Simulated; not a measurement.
# Glassy Al2O3 (180 atoms): from LDA to hybrid functionals, part 2 of 3

Wanted: a ladder of functionals for glassy Al2O3 (180 atoms) at one geometry.

Kohn-Sham DFT, PBE, PAW (set soft_2), plane waves.

The cell: 72 Al and 108 O. The quench rate of 20 K/ps far exceeds what a furnace or splat quench reaches. The network of bonds at the start is that of the classical potential that made the cell. Only the Γ point is sampled, in a cell whose shortest periodic width is 13 Å.

So far. Step 3 (Functional HSE06): Forces differ from the reference by 97 meV/Å r.m.s., 10 % of their size; the pressure by -5.6 GPa and the gap by +1.6 eV. It took 17 min and 27 cycles; the reference's time can't be set against it, since the two runs asked for unlike analyses.

### Step 4. Functional r2SCAN (500 eV)

The meta-GGA r2SCAN uses the kinetic energy density as well as the density and its gradient. Besides, the cutoff goes from 420 to 500 eV.

This step: Kohn-Sham DFT, r2SCAN, PAW (set soft_2), plane waves.

Input file input.yaml:

```yaml
crystal:
  lattice:
    - [12.5958, 0.0, 0.0]
    - [0.0, 12.5958, 0.0]
    - [0.0, 0.0, 12.5958]
  atoms:
    [... the 180 atom lines of step 2 ...]
kpoints:
  mp_grid: { grid: [1, 1, 1] }
hamiltonian:
  xc: r2scan
scf:
  occupations: { method: fixed }
output:
  forces: true
  stress: true
  populations: true
  dos:
    method: { smearing: { sigma: 0.08 } }
    de: 0.1
    projected: { site_lists: { Al: [Al], O: [O] } }
  eigenvalues: true
```

Launch:

```console
$ dft run input.yaml --threads 4 --pin off --max-ram 8192MiB --backend cpu --events-out ev --progress --plain --runs-dir out
```

Numbers of over 12 decimals in the logs are rounded to 6 here.

Output:

```text
[...]
Crystal: 180 atoms, lattice volume = 1998.376 Å³
Basis set: ecut = 500 eV, 50685 PW (Γ), exchange–correlation on 384×384×384 points (64 copies of the dense FFT grid, shifted against one another)
Bands: 612, of which v1, the nominal top of the filled ones, is band 432 counted from 1 (431 counted from 0)
Symmetry: 1 space group operations
[...]
k-points: 1
[...]
SCF iter   1: F=—  HF=-100582.627090 eV  |F-HF|=—  |Δ(HF+E_count)|=         —  Δρ=7.94e-3  dr2=1.47e0  dr2_τ=1.12e1  ethr=1.77e-3  ⟨swp⟩=5.0  Hψ=2220  notcnv=0  defer=177
[...]
SCF iter   8: F=—  HF=-100588.581235 eV  |F-HF|=—  |Δ(HF+E_count)|=   1.62e-6  Δρ=5.60e-6  dr2=6.68e-7  dr2_τ=5.42e-8  ethr=4.58e-10  ⟨swp⟩=2.0  Hψ=783  notcnv=0  defer=173
SCF iter   9: F=-100588.581235 eV  HF=-100588.581235 eV  |F-HF|=2.25e-8  |Δ(HF+E_count)|=   7.28e-8  Δρ=2.20e-6  dr2=7.96e-8  dr2_τ=1.13e-8  ethr=1.16e-11  ⟨swp⟩=15.0  Hψ=4203  notcnv=0
SCF 1 converged in 9 iterations: F = -100588.581235 eV  dr2 = 7.96e-8
[...]
SCF converged after 9 iterations
Free energy (F): -100588.581235 eV
[...]
Internal energy: -100588.581235 eV  (E = F + TS)
E sigma→0 (E₀):  -100588.581235 eV
Fermi energy:    5.231536 eV
[...]
Σ components = -100588.581235   (vs F -100588.581235, Δ=0.00e0)
--- Forces (eV/Å), atoms counted from 1 ---
  atom   1  Al     1.90866219    -0.33085066     1.07077124
  atom   2  Al    -0.08393129    -0.46426874    -1.73280693
  atom   3  Al     0.35785820     0.50399120     1.40056197
  atom   4  Al    -0.40276992    -0.14977506     0.57163420
[...]
atom 180  O     -0.30822095    -0.40600792     0.17642723
  max |Σ_I F_I| component: 1.49e-4 eV/Å
--- Stress (GPa, compression-positive) ---
        1.245372      -0.663012       1.482528
       -0.663058      -1.319092      -0.237386
        1.482587      -0.237390      -2.551661
  P = ⅓ Tr σ = -0.8751 GPa (-8.751 kbar)
--- Band table (eV) ---
[...]
--- Löwdin populations: 180 sites ---
  site symbol       q [e]
     0     Al      1.5432
     1     Al      1.5500
     2     Al      1.5864
[...]
179      O      6.8748
  spilling = 0.008701 (of n_electrons = 864.000000)
```

Run time: 2 min. Hardware: 4 threads of Arm Neoverse V2, shared host; peak memory 6 GiB; 7.9 min of CPU time.

Forces differ from the reference by 74 meV/Å r.m.s., 7.7 % of their size; the pressure by -5.3 GPa and the gap by +0.63 eV. It took 2 min and 9 cycles; the reference's time can't be set against it, since the two runs asked for unlike analyses.

### Step 5. Functional LDA

LDA has no gradient correction and tends to overbind.

This step: Kohn-Sham DFT, LDA, PAW (set soft_2), plane waves.

Edit input.yaml of step 4 so:

```diff
@@ -10,3 +10,3 @@
 hamiltonian:
-  xc: r2scan
+  xc: lda
 scf:
```

Output:

```text
[...]
Crystal: 180 atoms, lattice volume = 1998.376 Å³
Basis set: ecut = 420 eV, 39127 PW (Γ)
Bands: 612, of which v1, the nominal top of the filled ones, is band 432 counted from 1 (431 counted from 0)
Symmetry: 1 space group operations
[...]
k-points: 1
[...]
SCF iter   1: F=—  HF=-97147.300672 eV  |F-HF|=—  |Δ(HF+E_count)|=         —  Δρ=1.48e-2  dr2=4.14e0  ethr=1.77e-3  ⟨swp⟩=5.0  Hψ=2218  notcnv=0  defer=177
[...]
SCF iter   9: F=—  HF=-97146.031721 eV  |F-HF|=—  |Δ(HF+E_count)|=   1.52e-7  Δρ=5.34e-6  dr2=4.57e-7  ethr=1.09e-10  ⟨swp⟩=2.0  Hψ=869  notcnv=0  defer=173
SCF iter  10: F=-97146.031721 eV  HF=-97146.031721 eV  |F-HF|=7.57e-10  |Δ(HF+E_count)|=   8.42e-8  Δρ=8.58e-7  dr2=2.09e-8  ethr=1.16e-11  ⟨swp⟩=15.0  Hψ=4121  notcnv=0
SCF 1 converged in 10 iterations: F = -97146.031721 eV  dr2 = 2.09e-8
[...]
SCF converged after 10 iterations
Free energy (F): -97146.031721 eV
[...]
Internal energy: -97146.031721 eV  (E = F + TS)
E sigma→0 (E₀):  -97146.031721 eV
Fermi energy:    5.219328 eV
[...]
Σ components = -97146.031721   (vs F -97146.031721, Δ=0.00e0)
--- Forces (eV/Å), atoms counted from 1 ---
  atom   1  Al     1.81098700    -0.31293471     1.02140573
  atom   2  Al    -0.06613556    -0.44540698    -1.63222193
  atom   3  Al     0.32572580     0.49637755     1.35123918
  atom   4  Al    -0.39526090    -0.14113623     0.56539315
[...]
atom 180  O     -0.30868147    -0.49676893     0.10117925
  max |Σ_I F_I| component: 3.87e-5 eV/Å
--- Stress (GPa, compression-positive) ---
       -2.316012      -0.630005       1.430990
       -0.630005      -4.753051      -0.160883
        1.430990      -0.160883      -5.840669
  P = ⅓ Tr σ = -4.3032 GPa (-43.032 kbar)
--- Band table (eV) ---
[...]
--- Löwdin populations: 180 sites ---
  site symbol       q [e]
     0     Al      1.6390
     1     Al      1.6456
     2     Al      1.6843
[...]
179      O      6.8132
  spilling = 0.008606 (of n_electrons = 864.000000)
```

The job ended after 51 s (4 threads; peak memory 2.9 GiB; 3.3 min of CPU time).

Forces differ from the reference by 103 meV/Å r.m.s., 11 % of their size; the pressure by -8.7 GPa and the gap by -0.11 eV.

### Step 6. Functional PBEsol

PBEsol restores the gradient expansion of exchange for slowly varying densities and usually gives shorter bonds in solids than PBE.

This step: Kohn-Sham DFT, PBEsol, PAW (set soft_2), plane waves.

Edit input.yaml of step 5 so:

```diff
@@ -10,3 +10,3 @@
 hamiltonian:
-  xc: lda
+  xc: pbesol
 scf:
```

Output:

```text
[...]
Crystal: 180 atoms, lattice volume = 1998.376 Å³
Basis set: ecut = 420 eV, 39127 PW (Γ), exchange–correlation on 180×180×180 points (8 copies of the dense FFT grid, shifted against one another)
Bands: 612, of which v1, the nominal top of the filled ones, is band 432 counted from 1 (431 counted from 0)
Symmetry: 1 space group operations
[...]
k-points: 1
[...]
SCF iter   1: F=—  HF=-98574.592745 eV  |F-HF|=—  |Δ(HF+E_count)|=         —  Δρ=1.32e-2  dr2=2.85e0  ethr=1.77e-3  ⟨swp⟩=5.0  Hψ=2214  notcnv=0  defer=178
[...]
SCF iter   9: F=—  HF=-98573.752965 eV  |F-HF|=—  |Δ(HF+E_count)|=   8.54e-7  Δρ=4.78e-6  dr2=3.80e-7  ethr=9.36e-11  ⟨swp⟩=2.0  Hψ=867  notcnv=0  defer=173
SCF iter  10: F=-98573.752965 eV  HF=-98573.752965 eV  |F-HF|=2.85e-8  |Δ(HF+E_count)|=   2.94e-8  Δρ=9.05e-7  dr2=2.32e-8  ethr=1.16e-11  ⟨swp⟩=15.0  Hψ=4154  notcnv=0
SCF 1 converged in 10 iterations: F = -98573.752965 eV  dr2 = 2.32e-8
[...]
SCF converged after 10 iterations
Free energy (F): -98573.752965 eV
[...]
Internal energy: -98573.752965 eV  (E = F + TS)
E sigma→0 (E₀):  -98573.752965 eV
Fermi energy:    5.470300 eV
[...]
Σ components = -98573.752965   (vs F -98573.752965, Δ=0.00e0)
--- Forces (eV/Å), atoms counted from 1 ---
  atom   1  Al     1.97717972    -0.38083643     1.07988107
  atom   2  Al    -0.00964002    -0.44963902    -1.65026351
  atom   3  Al     0.30068914     0.46649137     1.33287151
  atom   4  Al    -0.37993971    -0.10265806     0.61519784
[...]
atom 180  O     -0.33363055    -0.27442876     0.17042721
  max |Σ_I F_I| component: 4.19e-5 eV/Å
--- Stress (GPa, compression-positive) ---
        2.848806      -0.659618       1.332792
       -0.659611       0.377963      -0.167037
        1.332792      -0.167044      -0.964583
  P = ⅓ Tr σ = 0.7541 GPa (7.541 kbar)
--- Band table (eV) ---
[...]
--- Löwdin populations: 180 sites ---
  site symbol       q [e]
     0     Al      1.6212
     1     Al      1.6298
     2     Al      1.6671
[...]
179      O      6.8250
  spilling = 0.008600 (of n_electrons = 864.000000)
```

Wall time 52 s (4 threads); peak memory 3.1 GiB.

Forces differ from the reference by 32 meV/Å r.m.s., 3.3 % of their size; the pressure by -3.7 GPa and the gap by -0.095 eV.

### Step 7. A run with a doubtful setting

The input is spoilt on purpose; the run shows how that looks.

This step: Kohn-Sham DFT, PBE, PAW (set soft_2), plane waves.

input.yaml, the sections that differ from step 6:

```yaml
hamiltonian:
  xc: pbe
scf:
  occupations: { method: fermi_dirac, width: 0.3 }
  n_extra_bands: 0
  max_iter: 80
output:
  forces: true
# crystal, kpoints: as in step 6
```

Output:

```text
Error: inconsistent input (scf.n_extra_bands, scf.occupations.method): n_bands = 432 leaves no empty band above the 432 bands per channel that the deck's 864 electrons occupy, and the occupations search for the Fermi level (a smearing at a finite width, or tetrahedra): [...]
```

Elapsed: 0.04 s, on 4 threads; peak memory 0.066 GiB.

The run ended with an error.

The program's message: “Error: inconsistent input (scf.n_extra_bands, scf.occupations.method): n_bands = 432 leaves no empty band above the 432 bands per channel that the deck's 864 electrons occupy, and the occupations sear …”

The fault in the input: too few bands (scf.n_extra_bands = 0, scf.occupations.method = "fermi_dirac" and scf.occupations.width = 0.3). The fix is to take out scf.n_extra_bands.

### Step 8. With basis.ecutrho_ratio = 9 and basis.ecutwfc = "550 eV"

Changed here: basis.ecutrho_ratio = 9 and basis.ecutwfc = "550 eV".

input.yaml, the sections that differ from step 7:

```yaml
kpoints:
  mp_grid: { grid: [1, 1, 1], shift: [0.0, 0.0, 0.0] }
scf:
  occupations: { method: fixed }
output:
  forces: true
  stress: true
  populations: true
  dos:
    method: { smearing: { sigma: 0.08 } }
    de: 0.1
    projected: { site_lists: { Al: [Al], O: [O] } }
  eigenvalues: true
basis:
  ecutrho_ratio: 9
  ecutwfc: "550 eV"
# crystal, hamiltonian: as in step 7
```

Output:

```text
[...]
Crystal: 180 atoms, lattice volume = 1998.376 Å³
Basis set: ecut = 550 eV, 58365 PW (Γ), exchange–correlation on 300×300×300 points (8 copies of the dense FFT grid, shifted against one another)
Bands: 612, of which v1, the nominal top of the filled ones, is band 432 counted from 1 (431 counted from 0)
Symmetry: 1 space group operations
[...]
k-points: 1
[...]
SCF iter   1: F=—  HF=-100218.128309 eV  |F-HF|=—  |Δ(HF+E_count)|=         —  Δρ=2.65e-3  dr2=1.93e-1  ethr=1.77e-3  ⟨swp⟩=5.0  Hψ=2213  notcnv=0  defer=178
[...]
SCF iter   8: F=—  HF=-100218.091922 eV  |F-HF|=—  |Δ(HF+E_count)|=   1.28e-6  Δρ=6.46e-6  dr2=7.04e-7  ethr=2.70e-10  ⟨swp⟩=2.0  Hψ=870  notcnv=0  defer=173
SCF iter   9: F=-100218.091923 eV  HF=-100218.091923 eV  |F-HF|=4.37e-8  |Δ(HF+E_count)|=   1.60e-7  Δρ=1.28e-6  dr2=4.00e-8  ethr=1.16e-11  ⟨swp⟩=16.0  Hψ=4162  notcnv=0
SCF 1 converged in 9 iterations: F = -100218.091923 eV  dr2 = 4.00e-8
[...]
SCF converged after 9 iterations
Free energy (F): -100218.091923 eV
[...]
Internal energy: -100218.091923 eV  (E = F + TS)
E sigma→0 (E₀):  -100218.091923 eV
Fermi energy:    5.610693 eV
[...]
Σ components = -100218.091923   (vs F -100218.091923, Δ=0.00e0)
--- Forces (eV/Å), atoms counted from 1 ---
  atom   1  Al     2.01113182    -0.39751668     1.09079894
  atom   2  Al    -0.01674245    -0.45583950    -1.67307250
  atom   3  Al     0.30948201     0.44265664     1.32581522
  atom   4  Al    -0.37912807    -0.09429575     0.60678000
[...]
atom 180  O     -0.34176291    -0.17840057     0.23618255
  max |Σ_I F_I| component: 8.43e-5 eV/Å
--- Stress (GPa, compression-positive) ---
        6.604821      -0.667017       1.320609
       -0.667009       4.079916      -0.212857
        1.320609      -0.212866       2.662568
  P = ⅓ Tr σ = 4.4491 GPa (44.491 kbar)
--- Band table (eV) ---
[...]
--- Löwdin populations: 180 sites ---
  site symbol       q [e]
     0     Al      1.5963
     1     Al      1.6041
     2     Al      1.6426
[...]
179      O      6.8421
  spilling = 0.008430 (of n_electrons = 864.000000)
```

The job ended after 1.8 min (4 threads; peak memory 5.9 GiB).

Forces differ from the reference by 0.64 meV/Å r.m.s., 0.067 % of their size; the energy by -3.2 meV/atom. It took 1.8 min and 9 cycles; the reference's time can't be set against it, since the two runs asked for unlike analyses.

### Step 9. Cost against change

Differences are against the plane-wave reference (Kohn-Sham DFT, PBE, PAW (set soft_2), plane waves), whose r.m.s. force component is 0.961 eV/Å. Energies are set beside the reference only for runs with its functional, potentials and electron count. Times are for 4 threads of Arm Neoverse V2, shared host. The reference's time includes grids, which some other runs skip.

```csv
run,"Δ force, r.m.s. (meV/Å)",share of r.m.s. force (%),Δ energy (meV/atom),Δ pressure (GPa),Δ gap (eV),cycles,time,host memory (GiB)
reference,-,-,-,-,-,9,53 s,3.1
functional HSE06,97.0,10.1,-,-5.64,1.65,27,17 min,6.1
functional r2SCAN (500 eV),74.1,7.72,-,-5.32,0.626,9,2 min,6.0
functional LDA,103,10.7,-,-8.75,-0.110,10,51 s,2.9
functional PBEsol,31.7,3.30,-,-3.69,-0.095,10,52 s,3.1
basis.ecutrho_ratio = 9 and basis.ecutwfc = "550 eV",0.64,0.0666,-3.22,0.0072,8.0e-4,9,1.8 min,5.9
```

### Step 10. The reference in detail

The comparisons rest on this run, so its electronic structure is set out here.

Neighbours are counted within 2.33 Å (O-Al).

Length of the force by element and coordination:

| element | coordination | atoms | mean length of the force (eV/Å) | spread | least | most |
| --- | --- | --- | --- | --- | --- | --- |
| Al | all | 72 | 1.65 | 0.688 | 0.135 | 3.63 |
| Al | 4 | 54 | 1.66 | 0.700 | 0.135 | 3.63 |
| Al | 5 | 16 | 1.63 | 0.671 | 0.478 | 2.74 |
| Al | 6 | 2 | 1.33 | 0.326 | 1.00 | 1.65 |
| O | all | 108 | 1.39 | 0.748 | 0.226 | 3.78 |
| O | 2 | 18 | 1.43 | 0.790 | 0.477 | 3.56 |
| O | 3 | 88 | 1.37 | 0.742 | 0.226 | 3.78 |
| O | 4 | 2 | 1.84 | 0.411 | 1.43 | 2.25 |

Löwdin charges by element and coordination (they lack the spilled electrons, 0.040 e an atom on average):

```csv
element,coordination,atoms,mean charge (e),spread,least,most
Al,all,72,1.36,0.027,1.27,1.41
Al,4,54,1.37,0.0194,1.32,1.41
Al,5,16,1.34,0.0242,1.29,1.38
Al,6,2,1.28,0.0074,1.27,1.29
O,all,108,-0.841,0.0206,-0.892,-0.792
O,2,18,-0.869,0.018,-0.892,-0.825
O,3,88,-0.836,0.015,-0.874,-0.796
O,4,2,-0.799,0.0061,-0.805,-0.792
```

Density of states as counts of states in windows of 1 eV (from the Fermi level), total and the larger projections:

| from (eV) | to (eV) | total | O p | Al p | Al s |
| --- | --- | --- | --- | --- | --- |
| -14 | -8 | 0.0 | 0.0 | 0.0 | 0.0 |
| -8 | -7 | 27.3 | 20.5 | 1.8 | 4.4 |
| -7 | -6 | 67.1 | 51.0 | 5.7 | 8.7 |
| -6 | -5 | 84.1 | 66.2 | 11.0 | 4.5 |
| -5 | -4 | 103.2 | 86.2 | 11.9 | 2.5 |
| -4 | -3 | 117.4 | 104.2 | 9.2 | 1.3 |
| -3 | -2 | 119.5 | 111.5 | 4.8 | 0.6 |
| -2 | -1 | 89.5 | 84.9 | 2.6 | 0.3 |
| -1 | 0 | 39.2 | 37.4 | 1.0 | 0.1 |
| 0 | 1 | 0.8 | 0.7 | 0.0 | 0.0 |
| 1 | 2 | 0.0 | 0.0 | 0.0 | 0.0 |
| 2 | 3 | 2.0 | 0.0 | 0.1 | 1.2 |
| 3 | 4 | 0.1 | 0.0 | 0.0 | 0.0 |
| 4 | 5 | 12.0 | 1.8 | 3.9 | 3.3 |

The curve was stored every 0.100 eV, coarse against its broadening of 0.08 eV, so these counts are rough.

With fixed occupations the program's Fermi level is the highest filled level; weight inside the gap is the broadening of levels at its edges.

Between -20 and -14 eV lie 216 more states.

The levels nearest the highest filled one (over half full), pooled over k-points and spins:

```csv
level less the highest filled one (eV),occupation
-0.449,2
-0.439,2
-0.380,2
-0.368,2
-0.248,2
0,2
2.90,0
4.16,0
4.42,0
4.52,0
4.54,0
4.74,0
```

Valence density in the ac plane at fractional y = 0.132, with atoms of Al and O within 0.2 Å of it. It is the smooth field of the valence electrons, not physical close to the nuclei.

Values in e/Å³, 13 rows by 16 columns, each cell a mean:
```
0.0 0.0 0.0 0.1 0.0 0.1 0.1 0.0 0.1 0.1 0.4 0.7 0.1 0.0 0.0 0.0
0.0 0.0 0.1 0.1 0.2 1.3 1.9 0.2 0.0 0.1 0.3 0.4 0.1 0.0 0.1 0.1
0.1 0.1 0.3 0.1 0.2 1.7 2.4 0.2 0.0 0.0 0.1 0.1 0.1 0.0 0.2 0.3
0.1 1.2 3.8 0.7 0.1 0.1 0.1 0.0 0.0 0.1 0.3 0.7 0.2 0.1 0.1 0.2
0.2 0.5 1.6 0.4 0.3 1.2 0.6 0.1 0.0 0.0 0.2 0.5 0.2 0.3 2.3 2.1
0.1 0.1 0.2 0.2 0.5 3.1 1.5 0.2 0.2 0.2 0.1 0.1 0.2 0.3 2.3 1.9
0.1 0.2 2.8 2.8 0.2 0.2 0.2 0.2 2.5 3.6 0.3 0.1 0.2 0.2 0.2 0.3
0.7 0.2 1.3 1.2 0.1 0.0 0.1 0.1 0.8 1.3 0.2 0.1 0.1 0.1 0.4 2.1
0.3 0.2 0.8 0.5 0.1 0.0 0.1 0.1 0.3 0.2 0.1 0.2 0.1 0.0 0.2 0.7
0.1 0.3 2.6 1.6 0.1 0.1 0.1 0.6 1.7 0.5 0.1 0.2 0.1 0.0 0.0 0.1
0.9 0.2 0.3 0.3 0.2 0.2 0.1 0.2 0.4 0.1 0.1 0.6 0.8 0.1 0.2 1.3
0.6 0.1 0.1 0.1 0.9 1.6 0.3 0.1 0.3 0.3 0.2 2.3 3.3 0.3 0.1 0.9
0.0 0.0 0.0 0.1 0.3 0.5 0.1 0.1 0.2 0.2 0.1 0.4 0.3 0.1 0.0 0.0
```
Columns run along a (12.6 Å), rows up along c (12.6 Å). Atoms in or near the plane, at fractional coordinates: Al at (0.22, 0.82), Al at (0.00, 0.73), Al at (0.19, 0.14), Al at (0.62, 0.35), O at (0.14, 0.70), O at (0.75, 0.12), O at (0.18, 0.47), O at (0.56, 0.48), O at (0.93, 0.61), O at (0.37, 0.83).

(Continued in part 3 of 3.)

[Logs are printed without paths, hosts, clocks, repeated set-up lines and the standing remarks that a program may print on its own settings, such as how far it seeks lower states.]

[Hosts, paths, dates, database ids (printed as entryN), source tags and the programs' standing remarks are cut or masked in the printed files.]
